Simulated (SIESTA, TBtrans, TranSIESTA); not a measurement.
# Green-function transport: Pt chain with one H atom in line (relaxed at zero bias, lead layers held), part 2 of 6

Aim: the current through Pt chain with one H atom in line (relaxed at zero bias, lead layers held) as the bias grows, with the potential solved under bias. The current runs along the third cell vector; the first and last atoms are layers of the leads.

SIESTA 5.4.2, TranSIESTA 5.4.2 and TBtrans 5.4.2; PBE, numerical atomic orbitals (SZP), PseudoDojo norm-conserving files converted to PSML; Green functions with half-infinite leads (the session's first sound run).

So far. Step 2 (Relaxing the channel): The path lists 4 of the run's 5 geometries; the energy of the last one is missing from the table. From the first geometry to the last the energy changes by -0.531 eV. Step 3 (One principal layer of the lead): SIESTA lists orbital radii in bohr. The longest on the lead's atoms, 6.39 bohr, is 3.38 Å, so two such orbitals overlap up to 6.77 Å; the nearest atoms of layers two apart are 12.00 Å apart.

### 4. Self-consistent junction, 0 V, case first run

This step: PBE, numerical atomic orbitals (SZP), PseudoDojo norm-conserving files converted to PSML; open system by non-equilibrium Green functions (TranSIESTA 5.4.2).

System of this step: Pt chain with one H atom in line as built, then relaxed. The cell holds 13 atoms: 12 Pt and 1 H. Cell: a = 9.000 Å, b = 9.000 Å, c = 29.306 Å, α = 90.0°, β = 90.0°, γ = 90.0°. Regions: left electrode layer, 4 atoms (4 Pt); scattering region, 5 atoms (4 Pt and 1 H); right electrode layer, 4 atoms (4 Pt). Vacuum lies along a and b. The structure's axis is c.

Now the junction itself. A periodic cycle gives a start, then the density is found from Green functions with open boundaries, summed on a complex contour that starts below the deepest valence shell.

DEV.fdf

```
SystemLabel DEV
NumberOfAtoms 13
NumberOfSpecies 2
%block ChemicalSpeciesLabel
  1 78 Pt
  2 1 H
%endblock ChemicalSpeciesLabel
LatticeConstant 1.0 Ang
%block LatticeVectors
  9.000000 0.000000 0.000000
  0.000000 9.000000 0.000000
  0.000000 0.000000 29.305600
%endblock LatticeVectors
AtomicCoordinatesFormat Ang
%block AtomicCoordinatesAndAtomicSpecies
  4.500000 4.500000 1.200000 1
  4.500000 4.500000 3.600000 1
  4.500000 4.500000 6.000000 1
  4.500000 4.500000 8.400000 1
  4.500000 4.500000 10.718993 1
  4.500000 4.500000 13.060435 1
  4.500000 4.500000 14.652799 2
  4.500000 4.500000 16.245163 1
  4.500000 4.500000 18.586605 1
  4.500000 4.500000 20.905600 1
  4.500000 4.500000 23.305600 1
  4.500000 4.500000 25.705600 1
  4.500000 4.500000 28.105600 1
%endblock AtomicCoordinatesAndAtomicSpecies
XC.Functional GGA
XC.Authors PBE
PAO.BasisSize SZP
PAO.EnergyShift 0.01 Ry
PAO.SplitNorm 0.15
Mesh.Cutoff 300 Ry
ElectronicTemperature 300 K
Spin non-polarized
MaxSCFIterations 200
SCF.MustConverge true
SCF.DM.Tolerance 0.002
SCF.H.Tolerance 0.03 eV
TS.SCF.DM.Tolerance 0.0001
TS.SCF.H.Tolerance 2.205e-04 Ry
SCF.Mixer.Method Pulay
SCF.Mixer.Weight 0.1
SCF.Mixer.History 10
WriteMullikenPop 1
%block kgrid.MonkhorstPack
  1 0 0 0.0
  0 1 0 0.0
  0 0 6 0.0
%endblock kgrid.MonkhorstPack
%block TS.Elecs
  Left
  Right
%endblock TS.Elecs
%block TS.Elec.Left
  HS ELEC.TSHS
  DM-init bulk
  chemical-potential Left
  semi-inf-direction -A3
  electrode-position 1
  bulk true
  Eta 0.0001 eV
  Out-of-core true
  tbt.Out-of-core false
%endblock TS.Elec.Left
%block TS.Elec.Right
  HS ELEC.TSHS
  DM-init bulk
  chemical-potential Right
  semi-inf-direction +A3
  electrode-position end -1
  bulk true
  Eta 0.0001 eV
  Out-of-core true
  tbt.Out-of-core false
%endblock TS.Elec.Right
%block TS.ChemPots
  Left
  Right
%endblock TS.ChemPots
%block TS.ChemPot.Left
  mu V/2
  contour.eq
    begin
      C-Left
      T-Left
    end
%endblock TS.ChemPot.Left
%block TS.Contour.C-Left
  part circle
  from -120.0 eV + V/2 to -10 kT + V/2
  points 40
  method g-legendre
%endblock TS.Contour.C-Left
%block TS.Contour.T-Left
  part tail
  from prev to inf
  points 10
  method g-fermi
%endblock TS.Contour.T-Left
%block TS.ChemPot.Right
  mu -V/2
  contour.eq
    begin
      C-Right
      T-Right
    end
%endblock TS.ChemPot.Right
%block TS.Contour.C-Right
  part circle
  from -120.0 eV - V/2 to -10 kT - V/2
  points 40
  method g-legendre
%endblock TS.Contour.C-Right
%block TS.Contour.T-Right
  part tail
  from prev to inf
  points 10
  method g-fermi
%endblock TS.Contour.T-Right
TS.Elecs.Neglect.Principal true
TS.Contours.Eq.Pole 2.5 eV
%block TS.Contours.nEq
  neq
%endblock TS.Contours.nEq
%block TS.Contour.nEq.neq
  part line
  from -|V|/2 - 5 kT to |V|/2 + 5 kT
  delta 0.02 eV
  method mid-rule
%endblock TS.Contour.nEq.neq
SaveElectrostaticPotential true
DM.UseSaveDM true
SolutionMethod transiesta
TS.Voltage 0 eV
TS.SCF.dQ.Converge false
TS.Contours.nEq.Eta 0.005 eV
```

Started as:

```sh
$ OMP_NUM_THREADS=1 mpirun -n 4 siesta DEV.fdf > main.scf0.out
```

The log of the run:

```text
[set-up: chosen lines alone; mixer, timer, moment and ruler lines and repeats of a warning are left out throughout]
                           *  WELCOME TO SIESTA  *
reinit: Reading from file DEV.fdf
reinit: System Label: DEV
Semicore shell(s) with  8 electrons included in the valence for Pt
# WARNING: This information might be incomplete!
siesta: System type = chain
initatomlists: Number of atoms, orbitals, and projectors:     13   160   389
redata: Spin configuration                          = none
redata: Mesh Cutoff                                 =   300.0000 Ry
redata: Max. number of SCF Iter                     =      200
Total number of electrons:   217.000000
siesta: k-grid: Number of k-points = 4
ts: Voltage                                         =    0.0000 Volts
ts: Electronic temperature                          =  300.000000 K
ts: Solution method                                 =    BTD
ts:           >> Electrodes <<
ts: >> Left
ts:   Semi-infinite direction for electrode         = negative wrt. E3
ts:   Chemical shift                                =    0.000000 eV
ts:   Electronic temperature                        =  300.000000 K
ts:   Bulk H, S in electrode region                 =    T
ts: >> Right
ts:   Semi-infinite direction for electrode         = positive wrt. E3
ts:   Chemical shift                                =    0.000000 eV
ts:   Electronic temperature                        =  300.000000 K
ts:   Bulk H, S in electrode region                 =    T
ts:            >> Residual contour <<
ts:    Number of poles                              =   16
ts:          >> Equilibrium contour <<
 Left principal cell is perfect!
 Right principal cell is perfect!
Attempting to read DM, EDM from TSDE file... Failed...
Attempting to read DM from file... Failed...
transiesta: Initialization run using siesta
InitMesh: MESH = 96 x 96 x 320 = 2949120
InitMesh: Mesh cutoff (required, used) =   300.000   314.456 Ry
[...]
iscf     Eharris(eV)        E_KS(eV)     FreeEng(eV)     dDmax    Ef(eV) dHmax(eV)
   scf:    1   -42503.288881   -42569.813769   -42569.850056  0.678622 -1.329745 14.343706
   scf:    2   -42499.982846   -42558.940668   -42559.025859  0.401342 -1.706822 38.089393
   scf:    3   -42587.825775   -42575.497834   -42575.553168  0.081097 -1.819836 25.634246
   scf:    4   -42555.628448   -42568.713392   -42568.795234  0.206384 -2.645072 33.105593
   scf:    5   -42505.253297   -42543.382774   -42543.519761  0.286690 -3.873259 45.227149
   scf:    6   -42580.108452   -42594.660492   -42594.725225  0.372558 -4.276838  4.585337
   scf:    7   -42596.337610   -42595.814039   -42595.865475  0.062496 -4.696535  2.629550
   scf:    8   -42595.949280   -42595.891474   -42595.942552  0.012987 -4.676065  1.908220
   scf:    9   -42595.982598   -42595.962772   -42596.013266  0.020995 -4.637624  0.516751
   scf:   10   -42595.952461   -42595.971195   -42596.021862  0.010869 -4.630778  0.460956
   scf:   11   -42595.966645   -42595.971013   -42596.021593  0.004911 -4.635758  0.548582
   scf:   12   -42595.973996   -42595.973825   -42596.024645  0.005284 -4.634753  0.465372
   scf:   13   -42595.980230   -42595.978274   -42596.029415  0.004421 -4.622664  0.290903
   scf:   14   -42595.961200   -42595.975548   -42596.027140  0.008979 -4.623404  0.412640
   scf:   15   -42595.948335   -42595.963763   -42596.015752  0.006331 -4.615928  0.772129
   scf:   16   -42595.981865   -42595.980208   -42596.031725  0.008988 -4.611121  0.026371
   scf:   17   -42595.980229   -42595.980226   -42596.031752  0.001228 -4.609523  0.008259
SCF Convergence by DM+H criterion
max |DM_out - DM_in|         :     0.0012277237
max |H_out - H_in|      (eV) :     0.0082592221
SCF cycle converged after 17 iterations
[...]
*  WELCOME TO TRANSIESTA  *
[...]
transiesta: Initializing bulk DM in electrodes.
[...]
transiesta: Charge distribution, target =    217.00000
Total charge                  [Q]  :    216.98484
Device                        [D]  :     72.14678
Left                          [E1] :    71.26786
Left                 / device [C1] :     0.78510
Right                         [E2] :    71.26786
Right                / device [C2] :     0.78510
Other                         [O]  :      0.73214
Excess charge                [dQ]  : -1.51584E-02
ts-q:         D        E1        C1        E2        C2         dQ
ts-q:    72.335    71.268     0.833    71.268     0.833  0.268E+00
[...]
iscf     Eharris(eV)        E_KS(eV)     FreeEng(eV)     dDmax    Ef(eV) dHmax(eV)
ts-scf:    1   -52519.888696   -52510.842815   -52510.842815  0.183944 -4.609523  2.132544
ts-q:    71.512    71.268     0.825    71.268     0.825 -0.569E+00
ts-scf:    2   -52494.189437   -52504.010995   -52504.010995  0.080800 -4.609523  6.530266
ts-q:    72.372    71.268     0.814    71.268     0.814  0.267E+00
ts-scf:    3   -52511.937901   -52509.086632   -52509.086632  0.082243 -4.609523  1.695467
ts-q:    72.225    71.268     0.775    71.268     0.776  0.445E-01
ts-scf:    4   -52499.710530   -52504.446899   -52504.446899  0.031597 -4.609523  0.398202
ts-q:    72.214    71.268     0.775    71.268     0.775  0.321E-01
ts-scf:    5   -52504.116797   -52504.285491   -52504.285491  0.007495 -4.609523  0.153453
ts-q:    72.195    71.268     0.775    71.268     0.775  0.122E-01
ts-scf:    6   -52503.853882   -52504.071359   -52504.071359  0.005532 -4.609523  0.152730
ts-q:    72.235    71.268     0.774    71.268     0.774  0.503E-01
ts-scf:    7   -52503.744828   -52503.913215   -52503.913215  0.016348 -4.609523  0.399976
ts-q:    72.201    71.268     0.777    71.268     0.777  0.239E-01
ts-scf:    8   -52504.242898   -52504.081802   -52504.081802  0.007062 -4.609523  0.070871
ts-q:    72.204    71.268     0.776    71.268     0.776  0.239E-01
ts-scf:    9   -52503.833557   -52503.957878   -52503.957878  0.001530 -4.609523  0.032730
ts-q:    72.210    71.268     0.777    71.268     0.777  0.314E-01
ts-scf:   10   -52504.219816   -52504.088803   -52504.088803  0.000840 -4.609523  0.065365
ts-q:    72.196    71.268     0.776    71.268     0.776  0.168E-01
ts-scf:   11   -52503.852850   -52503.971569   -52503.971569  0.002338 -4.609523  0.095990
ts-q:    72.206    71.268     0.777    71.268     0.777  0.283E-01
ts-scf:   12   -52504.226484   -52504.098979   -52504.098979  0.001531 -4.609523  0.013449
ts-q:    72.205    71.268     0.777    71.268     0.777  0.262E-01
ts-scf:   13   -52504.044420   -52504.071743   -52504.071743  0.000275 -4.609523  0.005628
ts-q:    72.205    71.268     0.777    71.268     0.777  0.264E-01
ts-scf:   14   -52504.073528   -52504.072633   -52504.072633  0.000031 -4.609523  0.003651
ts-q:    72.205    71.268     0.777    71.268     0.777  0.266E-01
ts-scf:   15   -52504.074140   -52504.073382   -52504.073382  0.000058 -4.609523  0.000061
SCF Convergence by DM+H criterion
max |DM_out - DM_in|         :     0.0000575626
max |H_out - H_in|      (eV) :     0.0000611745
     Q(TS) - Q(dev)          :     0.0266374184
SCF cycle converged after 15 iterations
[...]
siesta: E_KS(eV) =           -42598.4725
[...]
Max    5.624409    constrained
[...]
Max    5.624409    constrained
[...]
transiesta: Charge distribution, target =    217.00000
Total charge                  [Q]  :    217.02664
Device                        [D]  :     72.20500
Left                          [E1] :    71.26786
Left                 / device [C1] :     0.77689
Right                         [E2] :    71.26786
Right                / device [C2] :     0.77689
Other                         [O]  :      0.73214
Excess charge                [dQ]  :  2.66374E-02
[...]
siesta: Final energy (eV):
siesta:  Band Struct. =   -7241.240765
siesta:       Kinetic =   12267.168352
siesta:       Hartree =   31170.036189
siesta:         Edftu =       0.000000
siesta:       Eso     =       0.000000
siesta:    Ext. field =       0.000000
siesta:         Exch. =   -7305.188351
siesta:         Corr. =    -455.501376
siesta:     Bulk bias =       0.000000
siesta:   Exch.-corr. =   -7760.689728
siesta:  Ion-electron =  -76288.806059
siesta:       Ion-ion =   -1986.181209
siesta:       Ekinion =       0.000000
siesta: D3 dispersion =       0.000000
siesta:         Total =  -42598.472453
ts:         E-dN  =       0.000000
ts:     Band Stru =   -2426.097512
ts:       Kinetic =    4104.423971
ts:      Ion-elec =  -78031.662606
ts:         Total =  -52504.073382
siesta:         Fermi =      -4.609523
siesta: Atomic forces (eV/Ang):
siesta:      1    0.000000    0.000000    0.012594
siesta:      2   -0.000000    0.000000   -0.000099
siesta:      3    0.000000    0.000000    0.373801
siesta:      4   -0.000000   -0.000000    3.921061
siesta:      5   -0.000000    0.000000   -5.624409
siesta:      6    0.000000    0.000000   -0.819127
siesta:      7   -0.000000    0.000000    0.000009
siesta:      8   -0.000000   -0.000000    0.819133
siesta:      9    0.000000   -0.000000    5.624324
siesta:     10    0.000000    0.000000   -3.920977
siesta:     11   -0.000000   -0.000000   -0.373809
siesta:     12    0.000000    0.000000    0.000091
siesta:     13   -0.000000    0.000000   -0.012601
siesta: ----------------------------------------
siesta:    Tot   -0.000000    0.000000   -0.000008
[...]
WARNING: BASIS_ENTHALPY and BASIS_HARRIS_ENTHALPY files are deprecated. They will be removed in future releases.
[...]
Mulliken Atomic Populations:
Atom #   charge [q] valence [e]  Species
     1     0.000000   18.000000  Pt
     2    -0.000000   18.000000  Pt
     3    -0.002443   18.002443  Pt
     4    -0.019934   18.019934  Pt
     5     0.018203   17.981797  Pt
     6     0.266018   17.733982  Pt
     7    -0.550332    1.550332  H
     8     0.266022   17.733978  Pt
     9     0.018204   17.981796  Pt
    10    -0.019933   18.019933  Pt
    11    -0.002443   18.002443  Pt
    12     0.000000   18.000000  Pt
    13    -0.000000   18.000000  Pt
--------------------
 Total    -0.026637
[...]
dhscf: Vacuum level (max, mean) =    0.173055    0.116948 eV
[...]
Job completed
Job completed
```

Run time: 32 s. Hardware: 4 MPI ranks of Arm Neoverse N1, shared host; peak memory 0.99 GiB.

This step gave:

| Quantity | Value |
| --- | --- |
| orbitals | 160 |
| excess charge of the open region | 0.0266 e |

The open region is not held to a fixed charge; it ends 0.027 electron over neutrality, which is small. The largest force on an atom between the electrode layers and over 3 Å from them is 0.82 eV/Å.

(Part 2 of 6 ends here.)

[Logs are printed without paths, hosts, clocks, repeated set-up lines and the standing remarks that a program may print on its own settings, such as how far it seeks lower states.]

[Hosts, paths, dates, database ids (printed as entryN), source tags and the programs' standing remarks are cut or masked in the printed files.]

[The hand estimate by Mott's formula is printed only where it lies within 25 % of the full integral.]
